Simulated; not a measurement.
## Transmission past a defect: SiC wire along [110], 2 atoms a period, H-terminated, Fe in place of one edge or surface C

Wanted: the relaxed defect and the transmission past it, beside the channels of the perfect wire.

Main program and level: unnamed code; DFT PBE, plane waves, PAW; relaxation of a wire's period, in the first sound run; inputs show where later runs differ.

## (1) The structure

The cell holds 6 atoms: 4 H, 1 Si and 1 C. Cell: a = 9.390 Å, b = 9.200 Å, c = 3.097 Å, α = 90.0°, β = 90.0°, γ = 90.0°. Vacuum lies along a and b. The structure's axis is c.

## (2) The relaxed wire

Band widths follow the bond lengths, so the wire is relaxed first. The atoms and the third cell vector are free; the box across stays fixed as vacuum. A Fermi-Dirac smearing is set since the result may be a metal. The pressure printed is a third of the stress's trace over the whole box, vacuum included; only the stress along the axis is relaxed.

Input file input.yaml:

```yaml
crystal:
  lattice:
    - [9.39, 0.0, 0.0]
    - [0.0, 9.2, 0.0]
    - [0.0, 0.0, 3.0971277016]
  atoms:
    - { symbol: H, position: [0.362087327, 0.630489125, 0.0] }
    - { symbol: Si, position: [0.452471235, 0.500027171, 0.0] }
    - { symbol: C, position: [0.569084653, 0.500027171, 0.5] }
    - { symbol: H, position: [0.637948583, 0.400627587, 0.5] }
    - { symbol: H, position: [0.637948583, 0.599426755, 0.5] }
    - { symbol: H, position: [0.362087327, 0.369565217, 0.0] }
kpoints:
  mp_grid: { grid: [1, 1, 26] }
scf:
  occupations: { method: fermi_dirac, width: 0.05 }
hamiltonian:
  xc: pbe
relax:
  cell: { fix: [a, b, alpha, beta, gamma] }
  max_steps: 60
```

Run with:

```bash
> dft run input.yaml --threads 4 --pin off --max-ram 16384MiB --backend cpu --events-out ev --progress --plain --runs-dir out
```

Numbers of over 12 decimals in the logs are rounded to 6 here.

The log of the run:

```text
Engine: dft, aarch64-unknown-linux-gnu
Pseudopotentials: kind: paw
Pseudopotential: H, paw, valence charge 1, recommended cutoff 420 eV (normal), H.paw
Pseudopotential: Si, paw, valence charge 4, recommended cutoff 420 eV (normal), Si.paw
Pseudopotential: C, paw, valence charge 4, recommended cutoff 420 eV (normal), C.paw
Functional definition: PBE
  parameter kappa = 0.804
  parameter beta = 0.066725
  exchange = pbe_x(kappa = kappa, mu = beta*pi^2/3)
  correlation = pbe_c(beta = beta)
Crystal: 6 atoms, lattice volume = 267.555 Å³
Basis set: ecut = 420 eV, 5207 PW (Γ), exchange–correlation on 128×128×48 points (8 copies of the dense FFT grid, shifted against one another)
Bands: 12, of which v1, the nominal top of the filled ones, is band 6 counted from 1 (5 counted from 0)
Symmetry: 4 space group operations
Space group: Pmm2 (ITA 25), of the structure as read, at distance tolerance 6.4e-5 Å
k-points: 14 of 26
Non-local potential: H, projectors of the file, l = 0: 2, l = 1: 1
Non-local potential: Si, projectors of the file, l = 0: 2, l = 1: 2, l = 2: 2
Non-local potential: C, projectors of the file, l = 0: 2, l = 1: 2, l = 2: 1
PAW form: soft (Blöchl's): semilocal exchange-correlation on the pseudo side does not see the compensation charge
PAW one-centre angular grid: H, 110 points (default); XC on 64 Gauss nodes
PAW one-centre angular grid: Si, 110 points (default); XC on 64 Gauss nodes
PAW one-centre angular grid: C, 110 points (default); XC on 64 Gauss nodes
Initial density: superposition of atomic densities (neutral atoms: chi_scale 0, normalization atom), corrected by the library's trained network
Initial wavefunctions: pseudopotential atomic-orbital guess
Functional: x = pbe(κ = 0.804, μ = 0.219515), c = pbe(β = 0.066725)
SCF iter   1: F=—  HF=-950.869714 eV  |F-HF|=—  |Δ(HF+E_count)|=         —  Δρ=1.52e-3  dr2=7.18e-3  ethr=1.77e-3  ⟨swp⟩=6.6  Hψ=1385  notcnv=0
preconditioner: auto → Resta (q_TF=auto, 1.626 Å⁻¹)  ε∞=1.5  [insulator: Δε(μ)=4.459 eV  Ē_g=11.277 eV  σ=0.050 eV  W_gap=1.00  n_scr=20 (ndim 8)  ℏωp=7.9 eV  f_vac=0.683  D(μ)=0.00/eV (n_scr^D=0)  ε∞_Penn≈1.5  vacuum switching on, ρ_ref=9.2e-3 e/Å³]
SCF iter   2: F=—  HF=-950.876430 eV  |F-HF|=—  |Δ(HF+E_count)|=   6.72e-3  Δρ=6.27e-4  dr2=1.48e-3  ethr=5.98e-5  ⟨swp⟩=2.6  Hψ=392  notcnv=0  defer=25
SCF iter   3: F=—  HF=-950.879310 eV  |F-HF|=—  |Δ(HF+E_count)|=   2.88e-3  Δρ=1.88e-4  dr2=1.58e-4  ethr=1.23e-5  ⟨swp⟩=2.6  Hψ=267  notcnv=0  defer=25
SCF iter   4: F=—  HF=-950.879492 eV  |F-HF|=—  |Δ(HF+E_count)|=   1.82e-4  Δρ=5.60e-5  dr2=1.05e-5  ethr=1.32e-6  ⟨swp⟩=2.1  Hψ=269  notcnv=0  defer=25
SCF iter   5: F=—  HF=-950.879540 eV  |F-HF|=—  |Δ(HF+E_count)|=   4.81e-5  Δρ=1.44e-5  dr2=8.88e-7  ethr=8.78e-8  ⟨swp⟩=2.3  Hψ=254  notcnv=0  defer=25
SCF iter   6: F=—  HF=-950.879540 eV  |F-HF|=—  |Δ(HF+E_count)|=   2.32e-7  Δρ=7.24e-6  dr2=1.69e-7  ethr=8.33e-10  ⟨swp⟩=5.7  Hψ=554  notcnv=0
SCF iter   7: F=-950.879539 eV  HF=-950.879539 eV  |F-HF|=6.41e-10  |Δ(HF+E_count)|=   3.34e-8  Δρ=1.69e-6  dr2=8.04e-9  ethr=8.33e-10  ⟨swp⟩=5.0  Hψ=505  notcnv=0
SCF 1 converged in 7 iterations: F = -950.879539 eV  dr2 = 8.04e-9
  greatest PAW one-centre occupation: 0.643 electrons in one spin orbital (limit 2), on the C atom at site 2 (counted from 0), in its partial waves of l = 0
relax step   1: F+E_penalty+E_count = -950.87953949 eV  Δ(F+E_penalty+E_count) = +0.000e0 eV  max|allowed force component| = 1.416e0 eV/Å  Δτ_max = 0.0000 Å  P = -0.026 GPa  Ω = 267.555 Å³  fix = [a, b, alpha, beta, gamma]  reactions: a -0.402, b -0.076 GPa  (7 SCF iters, dr2 threshold 1.00e-7 eV, accepted)
Crystal: 6 atoms, lattice volume = 273.412 Å³
Basis set: ecut = 420 eV, 5379 PW (Γ), exchange–correlation on 128×128×48 points (8 copies of the dense FFT grid, shifted against one another)
Initial density: handed on by an earlier stage of this run
Initial wavefunctions: those handed on with the density
iter 1 solved again at ethr=1.29e-4 eV; its pass at ethr=3.10e-3 eV (dr2=1.55e-2 eV) is discarded
SCF iter   1: F=—  HF=-950.936927 eV  |F-HF|=—  |Δ(HF+E_count)|=         —  Δρ=2.69e-3  dr2=1.70e-2  ethr=1.29e-4  ⟨swp⟩=1.0  Hψ=1344  notcnv=0
preconditioner: auto → Resta (q_TF=auto, 1.620 Å⁻¹)  ε∞=1.5  [insulator: Δε(μ)=5.030 eV  Ē_g=11.313 eV  σ=0.050 eV  W_gap=1.00  n_scr=20 (ndim 8)  ℏωp=7.8 eV  f_vac=0.692  D(μ)=0.00/eV (n_scr^D=0)  ε∞_Penn≈1.5  vacuum switching on, ρ_ref=9.3e-3 e/Å³]
SCF iter   2: F=—  HF=-950.932919 eV  |F-HF|=—  |Δ(HF+E_count)|=   4.01e-3  Δρ=1.15e-3  dr2=2.64e-3  ethr=1.29e-4  ⟨swp⟩=2.2  Hψ=263  notcnv=0
SCF iter   3: F=—  HF=-950.932733 eV  |F-HF|=—  |Δ(HF+E_count)|=   1.87e-4  Δρ=3.45e-4  dr2=2.37e-4  ethr=2.20e-5  ⟨swp⟩=2.2  Hψ=261  notcnv=0
SCF iter   4: F=—  HF=-950.932757 eV  |F-HF|=—  |Δ(HF+E_count)|=   2.39e-5  Δρ=8.33e-5  dr2=2.13e-5  ethr=1.97e-6  ⟨swp⟩=2.0  Hψ=247  notcnv=0
SCF iter   5: F=—  HF=-950.932755 eV  |F-HF|=—  |Δ(HF+E_count)|=   1.34e-6  Δρ=2.56e-5  dr2=1.16e-6  ethr=1.77e-7  ⟨swp⟩=2.6  Hψ=232  notcnv=0
SCF iter   6: F=-950.932756 eV  HF=-950.932756 eV  |F-HF|=2.31e-8  |Δ(HF+E_count)|=   5.74e-7  Δρ=4.53e-6  dr2=4.04e-8  ethr=5.00e-9  ⟨swp⟩=4.9  Hψ=538  notcnv=0
SCF 2 converged in 6 iterations: F = -950.932756 eV  dr2 = 4.04e-8
  greatest PAW one-centre occupation: 0.647 electrons in one spin orbital (limit 2), on the C atom at site 2 (counted from 0), in its partial waves of l = 0
relax step   2: F+E_penalty+E_count = -950.93275598 eV  Δ(F+E_penalty+E_count) = -5.322e-2 eV  max|allowed force component| = 1.635e-1 eV/Å  Δτ_max = 0.0416 Å  P = -0.011 GPa  Ω = 273.412 Å³  energy of the carried Pulay correction = -1.907e-3 eV  fix = [a, b, alpha, beta, gamma]  reactions: a +0.048, b +0.056 GPa  (6 SCF iters, dr2 threshold 6.00e-7 eV, accepted)
Crystal: 6 atoms, lattice volume = 272.907 Å³
Basis set: ecut = 420 eV, 5343 PW (Γ), exchange–correlation on 128×128×48 points (8 copies of the dense FFT grid, shifted against one another)
iter 1 solved again at ethr=1.25e-5 eV; its pass at ethr=3.10e-3 eV (dr2=1.50e-3 eV) is discarded
SCF iter   1: F=—  HF=-950.936044 eV  |F-HF|=—  |Δ(HF+E_count)|=         —  Δρ=7.86e-4  dr2=1.64e-3  ethr=1.25e-5  ⟨swp⟩=1.6  Hψ=1213  notcnv=0
preconditioner: auto → Resta (q_TF=auto, 1.621 Å⁻¹)  ε∞=1.5  [insulator: Δε(μ)=5.094 eV  Ē_g=11.343 eV  σ=0.050 eV  W_gap=1.00  n_scr=20 (ndim 8)  ℏωp=7.8 eV  f_vac=0.685  D(μ)=0.00/eV (n_scr^D=0)  ε∞_Penn≈1.5  vacuum switching on, ρ_ref=9.3e-3 e/Å³]
SCF iter   2: F=—  HF=-950.935609 eV  |F-HF|=—  |Δ(HF+E_count)|=   4.35e-4  Δρ=3.12e-4  dr2=1.50e-4  ethr=1.25e-5  ⟨swp⟩=2.4  Hψ=255  notcnv=0
SCF iter   3: F=—  HF=-950.935626 eV  |F-HF|=—  |Δ(HF+E_count)|=   1.76e-5  Δρ=1.33e-4  dr2=2.33e-5  ethr=1.25e-6  ⟨swp⟩=2.7  Hψ=251  notcnv=0
SCF iter   4: F=—  HF=-950.935627 eV  |F-HF|=—  |Δ(HF+E_count)|=   1.19e-6  Δρ=2.19e-5  dr2=7.52e-7  ethr=1.94e-7  ⟨swp⟩=2.1  Hψ=252  notcnv=0
SCF iter   5: F=-950.935627 eV  HF=-950.935627 eV  |F-HF|=1.17e-8  |Δ(HF+E_count)|=   1.08e-7  Δρ=4.58e-6  dr2=4.22e-8  ethr=5.00e-9  ⟨swp⟩=4.9  Hψ=511  notcnv=0
SCF 3 converged in 5 iterations: F = -950.935627 eV  dr2 = 4.22e-8
relax step   3: F+E_penalty+E_count = -950.93562748 eV  Δ(F+E_penalty+E_count) = -2.871e-3 eV  max|allowed force component| = 4.302e-2 eV/Å  Δτ_max = 0.0105 Å  P = -0.032 GPa  Ω = 272.907 Å³  energy of the carried Pulay correction = -1.744e-3 eV  fix = [a, b, alpha, beta, gamma]  reactions: a -0.028, b +0.001 GPa  (5 SCF iters, dr2 threshold 6.00e-7 eV, accepted)
[...]
relax step   4: F+E_penalty+E_count = -950.93579109 eV  Δ(F+E_penalty+E_count) = -1.636e-4 eV  max|allowed force component| = 1.914e-2 eV/Å  Δτ_max = 0.0013 Å  P = -0.017 GPa  Ω = 272.677 Å³  energy of the carried Pulay correction = -1.670e-3 eV  fix = [a, b, alpha, beta, gamma]  reactions: a -0.027, b +0.007 GPa  (4 SCF iters, dr2 threshold 1.16e-7 eV, accepted)
[...]
relax step   5: F+E_penalty+E_count = -950.93583646 eV  Δ(F+E_penalty+E_count) = -4.537e-5 eV  max|allowed force component| = 2.904e-2 eV/Å  Δτ_max = 0.0011 Å  P = -0.000 GPa  Ω = 272.555 Å³  energy of the carried Pulay correction = -1.631e-3 eV  fix = [a, b, alpha, beta, gamma]  reactions: a -0.010, b +0.004 GPa  (5 SCF iters, dr2 threshold 2.29e-8 eV, accepted)
[...]
relax step   6: F+E_penalty+E_count = -950.93585785 eV  Δ(F+E_penalty+E_count) = -2.139e-5 eV  max|allowed force component| = 1.081e-3 eV/Å  Δτ_max = 0.0007 Å  P = -0.004 GPa  Ω = 272.530 Å³  energy of the carried Pulay correction = -1.623e-3 eV  fix = [a, b, alpha, beta, gamma]  reactions: a -0.017, b +0.007 GPa  (4 SCF iters, dr2 threshold 5.27e-8 eV, accepted)
Initial wavefunctions: pseudopotential atomic-orbital guess (no wavefunctions were taken with the density)
iter 1 solved again at ethr=1.62e-6 eV; its pass at ethr=3.10e-3 eV (dr2=1.95e-4 eV) is discarded
SCF iter   1: F=—  HF=-950.936396 eV  |F-HF|=—  |Δ(HF+E_count)|=         —  Δρ=8.46e-5  dr2=1.04e-6  ethr=1.62e-6  ⟨swp⟩=3.1  Hψ=1821  notcnv=0
eigensolver tolerance schedule: the retry pair's looser diagonalisation over-reported the residual by 186.03 of it (diagonalisation noise at 0.11 of the residual, at the tolerance the schedule requests for it); recorded, not acted on — ethr = c·dr2/N_el stays at c = 1.0e-1
preconditioner: auto → Resta (q_TF=auto, 1.621 Å⁻¹)  ε∞=1.5  [insulator: Δε(μ)=5.080 eV  Ē_g=11.348 eV  σ=0.050 eV  W_gap=1.00  n_scr=20 (ndim 8)  ℏωp=7.8 eV  f_vac=0.685  D(μ)=0.00/eV (n_scr^D=0)  ε∞_Penn≈1.5  vacuum switching on, ρ_ref=9.3e-3 e/Å³]
SCF iter   2: F=—  HF=-950.937374 eV  |F-HF|=—  |Δ(HF+E_count)|=   9.78e-4  Δρ=4.25e-5  dr2=2.49e-7  ethr=8.67e-9  ⟨swp⟩=2.4  Hψ=270  notcnv=0
SCF iter   3: F=—  HF=-950.937857 eV  |F-HF|=—  |Δ(HF+E_count)|=   4.82e-4  Δρ=7.03e-6  dr2=4.96e-8  ethr=2.08e-9  ⟨swp⟩=2.4  Hψ=291  notcnv=0
SCF iter   4: F=—  HF=-950.937874 eV  |F-HF|=—  |Δ(HF+E_count)|=   1.77e-5  Δρ=1.20e-6  dr2=2.44e-9  ethr=4.13e-10  ⟨swp⟩=2.3  Hψ=256  notcnv=0
SCF iter   5: F=—  HF=-950.937875 eV  |F-HF|=—  |Δ(HF+E_count)|=   1.03e-6  Δρ=1.92e-7  dr2=7.90e-11  ethr=2.03e-11  ⟨swp⟩=2.4  Hψ=251  notcnv=0
SCF iter   6: F=-950.937875 eV  HF=-950.937875 eV  |F-HF|=6.15e-10  |Δ(HF+E_count)|=  9.47e-10  Δρ=5.24e-8  dr2=5.67e-12  ethr=1.00e-12  ⟨swp⟩=5.1  Hψ=515  notcnv=0
SCF 7 converged in 6 iterations: F = -950.937875 eV  dr2 = 5.67e-12
relax step   7: F+E_penalty+E_count = -950.93787548 eV  Δ(F+E_penalty+E_count) = -2.018e-3 eV  max|allowed force component| = 2.175e-3 eV/Å  Δτ_max = 0.0000 Å  P = +0.005 GPa  Ω = 272.530 Å³  fix = [a, b, alpha, beta, gamma]  reactions: a -0.012, b +0.007 GPa  stress off target by 2.01e-2 GPa on what of the cell is left free  SCF on the basis re-selected at this cell (its energy is not comparable with the rows above)  (6 SCF iters)
basis re-selected at this cell: Δ(F+E_penalty+E_count) = -2.018e-3 eV, ΔP = +0.009 GPa vs the last step (what re-selecting the basis moved, of the pressure what is left beyond the Pulay correction that the steps carried, after the strain that the cell walked since its last selection, with what the two solves' SCF thresholds leave and, on support functions, any second-order correction that the steps lacked; it is no m [...]
SCF converged after 6 iterations
Free energy (F): -950.937875 eV
Harris-Foulkes:  -950.937875 eV  (|F-HF|=6.15e-10)
Internal energy: -950.937875 eV  (E = F + TS)
E sigma→0 (E₀):  -950.937875 eV
Fermi energy:    -2.425783 eV
--- Per-component energies (eV) ---
  E_band       = -110.667661
  E_kinetic    = 186.899775
  E_local      = -1114.459024  (includes V_loc(G=0)·N_el)
  E_nonlocal   = 59.157533
  E_hartree    = 461.335426
  E_xc         = -139.435766
  E_vxc        = -152.783380  (∫ρ·V_xc dr)
  E_paw        = -614.488838  (= ΣΔE_a)
  E_vpaw       = -12.148235  (= ΣTr[D̂ρ^β])
  E_aug_tail   = -0.005184  (compensation charges beyond the density's cutoff)
  E_ewald      = 210.058201
  E_smearing   = -0.000000  (= −TS)
  E_closure    = -0.000000  (closes the sum)
  Σ components = -950.937875   (vs F -950.937875, Δ=0.00e0)
--- Forces (eV/Å), atoms counted from 1 ---
  atom   1  H      0.00005787    -0.00034839    -0.00000000
  atom   2  Si    -0.00014829     0.00000000     0.00000000
  atom   3  C      0.00217489     0.00000000    -0.00000000
  atom   4  H     -0.00107081     0.00059369     0.00000000
  atom   5  H     -0.00107081    -0.00059369     0.00000000
  atom   6  H      0.00005787     0.00034839    -0.00000000
  max |Σ_I F_I| component: 7.18e-7 eV/Å
--- Stress (GPa, compression-positive) ---
       -0.012190       0.000000      -0.000000
        0.000000       0.006800      -0.000000
       -0.000000      -0.000000       0.020052
  P = ⅓ Tr σ = 0.0049 GPa (0.049 kbar)
--- Relaxed structure (6 steps of the walk, 6 accepted, 1 SCFs on fresh bases) ---
  F+E_penalty+E_count = -950.93787548 eV   max|allowed force component| = 2.175e-3 eV/Å   (the final SCF, on the basis selected at the relaxed cell)
  cell:  # Å, volume = 272.5300 Å³
    - [9.39, 0, 0]
    - [0, 9.2, 0]
    - [0, 0, 3.154720]
  atoms:
    - { symbol: H, position: [0.362525, 0.631398, 0] }
    - { symbol: Si, position: [0.456773, 0.500027171, -7.240124631985481e-19] }
    - { symbol: C, position: [0.566705, 0.500027171, 0.5] }
    - { symbol: H, position: [0.636550, 0.403786, 0.5] }
    - { symbol: H, position: [0.636550, 0.596268, 0.5] }
    - { symbol: H, position: [0.362525, 0.368656, 0] }
```

It took 9.6 s on 4 threads of Arm Neoverse V1, shared host; peak memory 0.46 GiB.

The steps of the relaxation:

```csv
step,energy less that of the first step (eV),largest force component (eV/Å),pressure (GPa),volume (Å³)
1,0.0000,1.4161,-0.03,267.55
2,-0.0532,0.1635,-0.01,273.41
3,-0.0561,0.0430,-0.03,272.91
4,-0.0563,0.0191,-0.02,272.68
5,-0.0563,0.0290,0.00,272.55
6,-0.0563,0.0011,0.00,272.53
7*,-0.0583,0.0022,0.00,272.53
```

Relaxation steps marked * repeat the geometry before them on a plane-wave basis chosen anew for their cell, so energy and pressure can jump there.

The run keeps the 4 symmetry operations that it works with, so distortions that break them were not tested.

```csv
cell as run,before,after,change
c (Å),3.097,3.155,+1.9 %
```

The atoms that moved most (Å, along periodic axes as changes of fractional coordinates times the final cell, across vacuum about the mean position):

```csv
atom,dx,dy,dz,length
Si2,0.040,0.000,0.000,0.040
H4,-0.013,0.029,0.000,0.032
H5,-0.013,-0.029,0.000,0.032
C3,-0.022,0.000,0.000,0.022
H1,0.004,0.008,0.000,0.009
H6,0.004,-0.008,0.000,0.009
```

The relaxed structure:

```xyz
6
Lattice="9.3900 0.0000 0.0000 0.0000 9.2000 0.0000 0.0000 0.0000 3.1547" Properties=species:S:1:pos:R:3
H     3.4041    5.8089    0.0000
Si    4.2891    4.6002    0.0000
C     5.3214    4.6002    1.5774
H     5.9772    3.7148    1.5774
H     5.9772    5.4857    1.5774
H     3.4041    3.3916    0.0000
```

Numbers from this step:

* cell length along the wire: 3.155 Å

The cell's length comes to 3.155 Å with spin left out.

[end of part 1 of 4]

[Logs are printed without paths, hosts, clocks, repeated set-up lines and the standing remarks that a program may print on its own settings, such as how far it seeks lower states.]

[Hosts, paths, dates, database ids (printed as entryN), source tags and the programs' standing remarks are cut or masked in the printed files.]
